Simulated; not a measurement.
**Metal on semiconductor: SiC/Be2C/NbN**

Aim: where the metal's Fermi level sits in the semiconductor's gap in SiC/Be2C/NbN, and what the stack passes. The semiconductor is SiC zinc blende(111), undoped, with its far face capped by hydrogen, and the metal is NbN rock salt(111), with Be2C fluorite(111) between them (whole trilayers). After relaxation the nearest pair at the metal is N–Be at 1.71 Å, along the normal. The common net has a side of 3.097 Å, which strains the semiconductor by +0.0 %, the layer between by +1.1 % and the metal by -0.9 %, against typed lattice constants near PBE's. The first steps treat the bulk crystals alone.

Calculated with an electronic-structure code; PBE DFT, plane waves, PAW files, in the first sound run; inputs show where later runs differ.

Most raw output is cut from this account.

## (1) Set-up

Symmetry: F-43m, No. 216, cubic system. The conventional cell has a = 4.380 Å, b = 4.380 Å, c = 4.380 Å, α = 90.00°, β = 90.00°, γ = 90.00°. Si has 4 C at 1.90 Å nearest. C has 4 Si at 1.90 Å nearest. Farther neighbours are not listed.

As a file:

```cif
data_structure
_symmetry_space_group_name_H-M 'F-43m'
_symmetry_Int_Tables_number 216
_cell_length_a 4.3799
_cell_length_b 4.3799
_cell_length_c 4.3799
_cell_angle_alpha 90.000
_cell_angle_beta 90.000
_cell_angle_gamma 90.000
_cell_volume 84.02
loop_
_atom_site_label
_atom_site_type_symbol
_atom_site_symmetry_multiplicity
_atom_site_Wyckoff_symbol
_atom_site_fract_x
_atom_site_fract_y
_atom_site_fract_z
_atom_site_occupancy
Si1 Si 4 a 0.00000 0.00000 0.00000 1
C1 C 4 c 0.25000 0.25000 0.25000 1
```

## (2) The strained electrode, electrode SiC zinc blende(111)

The electrode is held to the junction's net and relaxed along the normal; its spacing is used for the ideal lead layers.

input.yaml

```yaml
crystal:
  lattice:
    - [3.097, 0.0, 0.0]
    - [-1.5485, 2.6820806755, 0.0]
    - [0.0, 0.0, 7.5866014998]
  atoms:
    - { symbol: Si, position: [0.0, 0.0, 0.0] }
    - { symbol: C, position: [0.0, 0.0, 0.25] }
    - { symbol: Si, position: [0.3333333333, 0.6666666667, 0.3333333333] }
    - { symbol: C, position: [0.3333333333, 0.6666666667, 0.5833333333] }
    - { symbol: Si, position: [0.6666666667, 0.3333333333, 0.6666666667] }
    - { symbol: C, position: [0.6666666667, 0.3333333333, 0.9166666667] }
kpoints:
  mp_grid: { grid: [12, 12, 4] }
scf:
  occupations: { method: fermi_dirac, width: 0.1 }
  max_iter: 150
hamiltonian:
  xc: pbe
relax:
  f_tol: 0.01
  max_steps: 40
  cell: { fix: [a, b, angles] }
```

Command:

```sh
dft run input.yaml --threads 4 --pin off --max-ram 16384MiB --backend cpu --events-out ev --progress --plain --runs-dir out
```

Run time: 5.2 s. Hardware: 4 threads of Intel Xeon Platinum 8375C at 2.90GHz (Ice Lake), shared host; peak memory 0.5 GiB.

Little changed from the start: no atom moved by 0.005 Å and no cell edge by 0.1 %.

This step gave:

- free energy: -2661.4807 eV
- Fermi energy: 10.07 eV
- pressure: -0.01165 GPa

## (3) The strained electrode, electrode NbN rock salt(111)

System of this step: NbN. The structure is trigonal, space group R-3m (No. 166). Conventional cell: a = 3.097 Å, b = 3.097 Å, c = 7.704 Å, α = 90.00°, β = 90.00°, γ = 120.00°. Nb has 6 N at 2.20 Å nearest. Nearest to N lie 6 Nb at 2.20 Å. Farther neighbours and most contacts between anions are not listed.

input.yaml, the sections that differ from step 2:

```yaml
crystal:
  lattice:
    - [3.097, 0.0, 0.0]
    - [-1.5485, 2.6820806755, 0.0]
    - [0.0, 0.0, 7.7043809547]
  atoms:
    - { symbol: Nb, position: [0.0, 0.0, 0.0] }
    - { symbol: "N", position: [0.3333333333, 0.6666666667, 0.1666666667] }
    - { symbol: Nb, position: [0.6666666667, 0.3333333333, 0.3333333333] }
    - { symbol: "N", position: [0.0, 0.0, 0.5] }
    - { symbol: Nb, position: [0.3333333333, 0.6666666667, 0.6666666667] }
    - { symbol: "N", position: [0.6666666667, 0.3333333333, 0.8333333333] }
# kpoints, scf, hamiltonian, relax: as in step 2
```

Run time: 5.6 s. Hardware: 4 threads; peak memory 0.54 GiB.

Relaxation path:

```csv
step,energy less that of the first step (eV),largest force component (eV/Å),pressure (GPa),volume (Å³)
1,0.0000,0.0000,4.22,64.00
2,-0.0007,0.0000,2.20,64.40
3,-0.0011,0.0000,2.66,64.30
4*,-0.0020,0.0000,2.68,64.30
```

Relaxation steps marked * repeat the geometry before them on a plane-wave basis chosen anew for their cell, so energy and pressure can jump there.

The run keeps the 36 symmetry operations that it works with, so distortions that break them were not tested.

```csv
"conventional cell, symmetrised",before,after,change
a (Å),3.097,3.097,-0.0 %
b (Å),3.097,3.097,-0.0 %
c (Å),7.704,7.742,+0.5 %
volume (Å³/atom),10.67,10.72,+0.5 %
```

Final coordinates:

```xyz
6
Lattice="3.0970 0.0000 0.0000 -1.5485 2.6821 0.0000 0.0000 0.0000 7.7416" Properties=species:S:1:pos:R:3 pbc="T T T"
Nb    0.0000    0.0000    0.0000
N     0.0000    1.7881    1.2903
Nb    1.5485    0.8940    2.5805
N     0.0000    0.0000    3.8708
Nb    0.0000    1.7881    5.1610
N     1.5485    0.8940    6.4513
```

Numbers from this step:

- free energy: -14814.6633 eV
- Fermi energy: 20.33 eV
- pressure: 2.682 GPa

The cell grew by 0.5 % in volume.

## (4) Relaxing the interfaces

System of this step: SiC/Be2C/NbN. The cell holds 21 atoms: 6 C, 3 Si, 6 Be, 3 N, 2 Nb and 1 H. Cell: a = 3.097 Å, b = 3.097 Å, c = 35.885 Å, α = 90.0°, β = 90.0°, γ = 120.0°. Vacuum lies along c.

The bonds at the contact set its dipole, and with it the barrier heights, so the interface is relaxed first in a short slab. The dipole correction removes the field between the unlike outer faces.

input.yaml

```yaml
crystal:
  lattice:
    - [3.097, 0.0, 0.0]
    - [-1.5485, 2.6820806755, 0.0]
    - [0.0, 0.0, 35.8846609104]
  atoms:
    - { symbol: C, position: [0.0, 0.0, 0.2229364803] }
    - { symbol: Si, position: [0.33333333, 0.66666667, 0.2405545036] }
    - { symbol: C, position: [0.33333333, 0.66666667, 0.2934085735] }
    - { symbol: Si, position: [0.66666667, 0.33333333, 0.3110265967] }
    - { symbol: C, position: [0.66666667, 0.33333333, 0.3638806666] }
    - { symbol: Si, position: [0.0, 0.0, 0.3814986899] }
    - { symbol: Be, position: [0.33333333, 0.66666667, 0.4132385699] }
    - { symbol: C, position: [0.66666667, 0.33333333, 0.4305147008] }
    - { symbol: Be, position: [0.0, 0.0, 0.4477908317] }
    - { symbol: Be, position: [0.66666667, 0.33333333, 0.4823430934] }
    - { symbol: C, position: [0.0, 0.0, 0.4996192243] }
    - { symbol: Be, position: [0.33333333, 0.66666667, 0.5168953552] }
    - { symbol: Be, position: [0.0, 0.0, 0.5514476169] }
    - { symbol: C, position: [0.33333333, 0.66666667, 0.5687237478] }
    - { symbol: Be, position: [0.66666667, 0.33333333, 0.5859998787] }
    - { symbol: "N", position: [0.66666667, 0.33333333, 0.633931222] }
    - { symbol: Nb, position: [0.0, 0.0, 0.6697142964] }
    - { symbol: "N", position: [0.33333333, 0.66666667, 0.7054973708] }
    - { symbol: Nb, position: [0.66666667, 0.33333333, 0.7412804453] }
    - { symbol: "N", position: [0.0, 0.0, 0.7770635197] }
    - { symbol: H, position: [0.0, 0.0, 0.1922827143] }
kpoints:
  mp_grid: { grid: [8, 8, 1] }
scf:
  occupations: { method: fermi_dirac, width: 0.1 }
  max_iter: 150
hamiltonian:
  xc: pbe
efield:
  axis: 3
  dipole_correction: true
relax:
  f_tol: 0.04
  max_steps: 60
output:
  forces: true
```

Elapsed: 28 s, on 4 threads; peak memory 0.91 GiB; 1.7 min of CPU time.

Step by step:

```csv
step,energy less that of the first step (eV),largest force component (eV/Å)
1,0.0000,4.9013
2,-2.7305,3.3762
3,-4.0190,1.3999
4,-4.5382,0.6293
5,-4.7804,0.3020
6,-4.8903,0.1231
7,-4.9007,0.1456
8,-4.9025,0.0118
9,-4.9025,0.0118
```

Forces are held to the 6 operations that the run works with; a distortion that breaks them can't arise in this run.

The atoms that moved most (Å):

```csv
atom,dx,dy,dz,length
Si6,0.000,0.000,-0.825,0.825
Si2,0.000,0.000,-0.823,0.823
C3,0.000,0.000,-0.823,0.823
Si4,0.000,0.000,-0.822,0.822
C5,0.000,0.000,-0.814,0.814
H21,0.000,0.000,-0.793,0.793
C1,0.000,0.000,-0.787,0.787
Be15,0.000,0.000,0.562,0.562
```

Numbers from this step:

```yaml
free_energy: -14247.1359 eV
fermi_energy: 5.245 eV
work_function_upper_face: 5.693 eV
work_function_lower_face: 3.095 eV
dipole_moment: -0.1193 e·Å
dipole_field: -0.07242 V/Å
```

The largest force component on a free atom ends at 0.012 eV/Å. The work functions of the outer faces are 3.09 and 5.69 eV.

## (5) The contact's transmission, atomic planes in the barrier 6, gap between the electrodes 7.87 Å

This step: PBE DFT, plane waves, PAW files; ballistic transmission by layer matching between semi-infinite leads.

System of this step: SiC/Be2C/NbN. The cell holds 35 atoms: 9 C, 7 Si, 4 Be, 7 N, 7 Nb and 1 H. Cell: a = 3.097 Å, b = 3.097 Å, c = 55.371 Å, α = 90.0°, β = 90.0°, γ = 120.0°. Regions: left electrode, 14 atoms (7 C and 7 Si); barrier, 6 atoms (4 Be and 2 C); right electrode, 14 atoms (7 N and 7 Nb). Vacuum lies along c.

The semiconductor is one lead and the metal the other. The lead's open channels mark its band edges against the Fermi level.

input.yaml

```yaml
crystal:
  lattice:
    - [3.097, 0.0, 0.0]
    - [-1.5485, 2.6820806755, 0.0]
    - [0.0, 0.0, 55.371025849]
  atoms:
    - { symbol: C, position: [0.66666667, 0.33333333, 0.1462858937] }
    - { symbol: Si, position: [0.0, 0.0, 0.15770178] }
    - { symbol: C, position: [0.0, 0.0, 0.1919536846] }
    - { symbol: Si, position: [0.33333333, 0.66666667, 0.2033695709] }
    - { symbol: C, position: [0.33333333, 0.66666667, 0.2376214755] }
    - { symbol: Si, position: [0.66666667, 0.33333333, 0.2490373618] }
    - { symbol: C, position: [0.66666667, 0.33333333, 0.2832892664] }
    - { symbol: Si, position: [0.0, 0.0, 0.2947051527] }
    - { symbol: C, position: [0.0, 0.0, 0.3289570573] }
    - { symbol: Si, position: [0.33333333, 0.66666667, 0.3403729436] }
    - { symbol: C, position: [0.33333333, 0.66666667, 0.3746248482] }
    - { symbol: Si, position: [0.66666667, 0.33333333, 0.3860407345] }
    - { symbol: C, position: [0.66666667, 0.33333333, 0.4204437689] }
    - { symbol: Si, position: [0.0, 0.0, 0.4316664369] }
    - { symbol: Be, position: [0.33333333, 0.66666667, 0.4745346559] }
    - { symbol: C, position: [0.66666667, 0.33333333, 0.4845148733] }
    - { symbol: Be, position: [0.0, 0.0, 0.4955272583] }
    - { symbol: Be, position: [0.66666667, 0.33333333, 0.5196147653] }
    - { symbol: C, position: [0.0, 0.0, 0.528452955] }
    - { symbol: Be, position: [0.33333333, 0.66666667, 0.5428201497] }
    - { symbol: "N", position: [0.33333333, 0.66666667, 0.5737887381] }
    - { symbol: Nb, position: [0.66666667, 0.33333333, 0.5933939613] }
    - { symbol: "N", position: [0.0, 0.0, 0.6172574248] }
    - { symbol: Nb, position: [0.33333333, 0.66666667, 0.6405594855] }
    - { symbol: "N", position: [0.66666667, 0.33333333, 0.6638615461] }
    - { symbol: Nb, position: [0.0, 0.0, 0.6871636067] }
    - { symbol: "N", position: [0.33333333, 0.66666667, 0.7104656674] }
    - { symbol: Nb, position: [0.66666667, 0.33333333, 0.733767728] }
    - { symbol: "N", position: [0.0, 0.0, 0.7570697887] }
    - { symbol: Nb, position: [0.33333333, 0.66666667, 0.7803718493] }
    - { symbol: "N", position: [0.66666667, 0.33333333, 0.80367391] }
    - { symbol: Nb, position: [0.0, 0.0, 0.8269759706] }
    - { symbol: "N", position: [0.33333333, 0.66666667, 0.8502780312] }
    - { symbol: Nb, position: [0.66666667, 0.33333333, 0.8735800919] }
    - { symbol: H, position: [0.66666667, 0.33333333, 0.1264199081] }
kpoints:
  mp_grid: { grid: [12, 12, 1] }
scf:
  occupations: { method: fermi_dirac, width: 0.1 }
  max_iter: 150
hamiltonian:
  xc: pbe
efield:
  axis: 3
  dipole_correction: true
output:
  transmission:
    kmesh: [18, 18]
    e_range: [-2.5, 2.5]
    de: 0.05
    leads: [[5, 7], [27, 29]]
  dos: { projected: true, e_range: [-6, 5], de: 0.05 }
  write_potential: true
  write_density: true
  volumetric_format: npy
  elf: true
```

Wall time 1.7 min (4 threads); peak memory 2.4 GiB.

This run has no spin polarisation although its electron count is odd.

Numbers from this step:

- free energy: -41663.7519 eV
- Fermi energy: 9.577 eV
- level to which the leads are filled: 0 eV from the Fermi level
- transmission at the Fermi level (a spin, zone mean): 0
- channels of the lower lead: 0
- channels of the upper lead: 1.691
- potential step in the lower lead: 14.7 meV
- potential step in the upper lead: 76.6 meV

One spin. Table of transmission, zone mean by energy, zero at the Fermi level:

```csv
energy (eV),"transmission, zone mean"
-2.50,0.144
-2.35,0.0734
-2.15,0.0566
-2.10,0.0698
-2.00,0.0336
-1.80,0.0385
-1.70,0.0705
-1.65,0.0479
-1.55,0.0822
-1.45,0.0659
-1.30,0.0390
-1.15,0.0540
-1.10,0.0507
-0.95,0.0121
-0.80,0
-0.60,0
-0.45,0
-0.25,0
-0.10,0
0.00,0
0.10,0
0.25,0
0.45,0
0.60,6.4e-5
0.80,3.1e-4
0.95,4.1e-4
1.10,5.8e-4
1.30,4.2e-4
1.45,5.0e-4
1.65,5.2e-4
1.80,1.0e-3
2.00,0.00153
2.15,0.00223
2.35,0.00376
2.50,0.00608
```

One spin. Table of open channels, zone mean by energy, zero at the Fermi level:

```csv
energy (eV),lower lead,upper lead
-2.50,1.52,0.694
-2.35,1.39,0.75
-2.25,1.37,0.824
-2.10,1.32,0.901
-1.95,1.13,0.975
-1.80,0.917,1.07
-1.70,0.75,1.11
-1.55,0.620,1.09
-1.40,0.472,1.20
-1.30,0.398,1.28
-1.15,0.287,1.33
-1.00,0.157,1.46
-0.90,0.0463,1.5
-0.75,0,1.46
-0.60,0,1.57
-0.45,0,1.70
-0.35,0,1.80
-0.20,0,1.78
-0.05,0,1.78
0.00,0,1.69
0.05,0,1.75
0.20,0,1.80
0.35,0,2.01
0.45,0,1.86
0.60,0.00926,2.04
0.75,0.0648,2.15
0.90,0.0648,2.27
1.00,0.120,2.30
1.15,0.139,2.43
1.30,0.176,2.38
1.40,0.176,2.47
1.55,0.231,2.23
1.70,0.306,2.14
1.80,0.306,2.27
1.95,0.343,2.10
2.10,0.398,1.94
2.25,0.472,1.65
2.35,0.528,1.57
2.50,0.602,1.50
```

Projected DOS an atom over height of the atomic layer and energy from the Fermi level. Layers: H C Si C Si C Si C Si C Si C Si C Si Be C Be Be C Be N Nb N Nb N Nb N Nb N Nb N Nb N Nb; projections on atoms miss part of the total, and the computed bands can run out at the top of the range; a column is the mean of 3 neighbouring layers, the last of those left over.

Ten even steps from '0' (0.00 states/eV) to '9' (1.51 states/eV), each cell a mean:
```
112220033233
111110024344
112110014234
100010003223
011010036343
000010057477
000000048597
000000047477
000000034354
000000023243
000020023236
000011312126
010101212124
122211102122
242321111111
242422131111
243422150000
243331130000
232321140100
222221122222
222221143334
222221177968
```
Columns: height of the atomic layer (Å) from 7.94 to 47.7 (not evenly spaced); rows upwards: energy from the Fermi level (eV) from -6 to 5.

ELF in the ca plane at fractional y = 0.333, with atoms of C and Si and Be and Nb and N and H within 0.2 Å of it. It is the smooth field of the valence electrons, not physical close to the nuclei.

Values in units of 1e-1, 5 rows by 16 columns, each cell a mean:
```
0.0 0.0 0.0 0.0 0.1 4.1 8.2 7.0 6.8 1.4 3.5 1.8 4.4 4.6 6.5 7.5
0.0 0.0 0.0 0.0 0.4 6.9 9.9 4.9 5.2 0.5 0.7 0.6 2.3 2.5 8.3 3.5
0.0 0.0 0.0 0.0 0.1 4.1 8.2 6.8 6.7 1.3 3.4 1.8 4.3 4.5 6.5 7.3
0.0 0.0 0.0 0.0 0.0 0.3 1.3 4.2 5.0 4.4 8.2 4.3 5.5 6.1 2.1 5.5
0.0 0.0 0.0 0.0 0.0 0.2 1.1 4.1 4.9 4.5 8.3 4.3 5.5 6.1 1.9 5.4
```
Columns run along c (16.0 Å, from fractional 0.01 to 0.30 of the cell), rows up along a (3.1 Å). Atoms in or near the plane, at fractional coordinates: C at (0.15, 0.67), Si at (0.25, 0.67), C at (0.28, 0.67), H at (0.13, 0.67).

Valence density in the ca plane at fractional y = 0.333, with atoms of C and Si and Be and Nb and N and H within 0.2 Å of it. It is the smooth field of the valence electrons, not physical close to the nuclei.

Values in e/Å³, 5 rows by 16 columns, each cell a mean:
```
0.0 0.0 0.0 0.0 0.0 0.0 0.3 0.9 0.6 0.1 0.2 0.1 0.3 0.4 0.5 1.0
0.0 0.0 0.0 0.0 0.0 0.0 0.9 1.7 0.9 0.1 0.1 0.1 0.2 0.2 0.9 1.6
0.0 0.0 0.0 0.0 0.0 0.0 0.3 0.9 0.6 0.1 0.2 0.1 0.3 0.4 0.5 1.1
0.0 0.0 0.0 0.0 0.0 0.0 0.0 0.3 0.3 0.3 0.6 0.3 0.4 0.4 0.2 0.4
0.0 0.0 0.0 0.0 0.0 0.0 0.0 0.2 0.3 0.3 0.6 0.3 0.4 0.4 0.1 0.3
```
Columns run along c (16.0 Å, from fractional 0.01 to 0.30 of the cell), rows up along a (3.1 Å). Atoms in or near the plane, at fractional coordinates: C at (0.15, 0.67), Si at (0.25, 0.67), C at (0.28, 0.67), H at (0.13, 0.67).

Electrostatic potential energy in the ca plane at fractional y = 0.333, with atoms of C and Si and Be and Nb and N and H within 0.2 Å of it. With pseudopotentials it is smooth inside the atoms' cores, unlike the true potential.

Ten even steps from '0' (-52 eV) to '9' (13 eV), each cell a mean:
```
99999999998657898788999999888998889999999853
99999999985102784138999998315886358999998610
99999999984001671017999997102884137999998500
99999999986213785248999998426886458999999620
99999999998767899888999999889999889999999864
99988889999999999988899999999999999999999988
99987789999999999877899999898999999999999999
99998889999889999988899999999999999999999988
```
Columns run along c (16.0 Å, from fractional 0.31 to 0.60 of the cell; values clipped at the 3rd and 97th percentile), rows up along a (3.1 Å). Atoms in or near the plane, at fractional coordinates: Si at (0.39, 0.67), C at (0.42, 0.67), C at (0.48, 0.67), Be at (0.52, 0.67), Nb at (0.59, 0.67).

The semiconductor's channels close between -0.90 and +0.50 eV. In the worse lead the potential repeats within 77 meV, which the program flags as too much for a lead, so the metal lead, which has this step, is on the short side. At one or more of this run's solves the program warned of density in the dipole ramp over its bound, where dipole, forces and levels can be off.

[end of part 1 of 3]

[Logs are printed without paths, hosts, clocks, repeated set-up lines and the standing remarks that a program may print on its own settings, such as how far it seeks lower states.]

[Hosts, paths, dates, database ids (printed as entryN), source tags and the programs' standing remarks are cut or masked in the printed files.]
